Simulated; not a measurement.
Records of electronic-structure calculations.

### How cost and error scale: Ge(111)/CdS(10-10) interface (64 atoms) repeated

The cell holds 64 atoms: 32 Ge, 16 Cd and 16 S. Its edges and angles: a = 13.859 Å, b = 8.002 Å, c = 12.840 Å, α = 90.0°, β = 90.0°, γ = 90.0°. It derives from Ge and CdS. diamond-structure Ge(111), 2 repeat layers, 8 surface cells, strained -0.00 and -0.00 %; wurtzite CdS(10-10), 2 layers, 4 cells, +3.21 and -3.27 %; outer planes 2.28 A apart and 1.7 A at the second interface of the periodic stack; not relaxed, displaced by a Gaussian of 0.02 A. Regions: Ge, 32 atoms (32 Ge); CdS, 32 atoms (16 Cd and 16 S). The structure's axis is c.

- method: Kohn-Sham DFT, PBE, PAW (set soft_2), plane waves (and 1 further level or step)
- program: unnamed code
- settings of one run: cutoff 420 eV, 3×4×3 k-mesh, Gaussian occupations, smearing width 0.05 eV, threads 8, outputs asked (dos, eigenvalues, forces, populations, stress), repeats 1×1×1, PAW set soft 2
- cost: 5 runs, 14 min in all on 8 threads of Arm Neoverse V2, shared host (the runs of this entry)
- notes: The program’s warnings: slots ram shed. 18 levels are partly filled, by over 2 % (on the run’s k-points): at this level the cell shows no clear gap. Levels of broken or missing bonds inside a gap of the host would look the same. The geometry was built by rule, was displaced at random and isn’t relaxed at this level: its force components are 0.59 eV/Å r.m.s. The host structure and its lattice constant were typed by rule, without a check against the phase diagram.
- free energy per atom: -4436.6058 eV/atom
- density: 5.406 g/cm³
- pressure: 7.6 GPa
- r.m.s. force component: 0.5874 eV/Å
- wall time of the 5 DFT runs: 14 min

Repeating the cell at Γ samples more k-points: in plane waves the energy difference from the dense mesh goes from 137 meV/atom at 64 atoms to 13.1 at 128, and the force difference from 232 to 85 meV/Å. At equal size the support functions lie 1.4 meV/atom below plane waves, likely because their grid holds more waves than 420 eV; no run tests this.

[Hosts, paths, dates, database ids (printed as entryN), source tags and the programs' standing remarks are cut or masked in the printed files.]
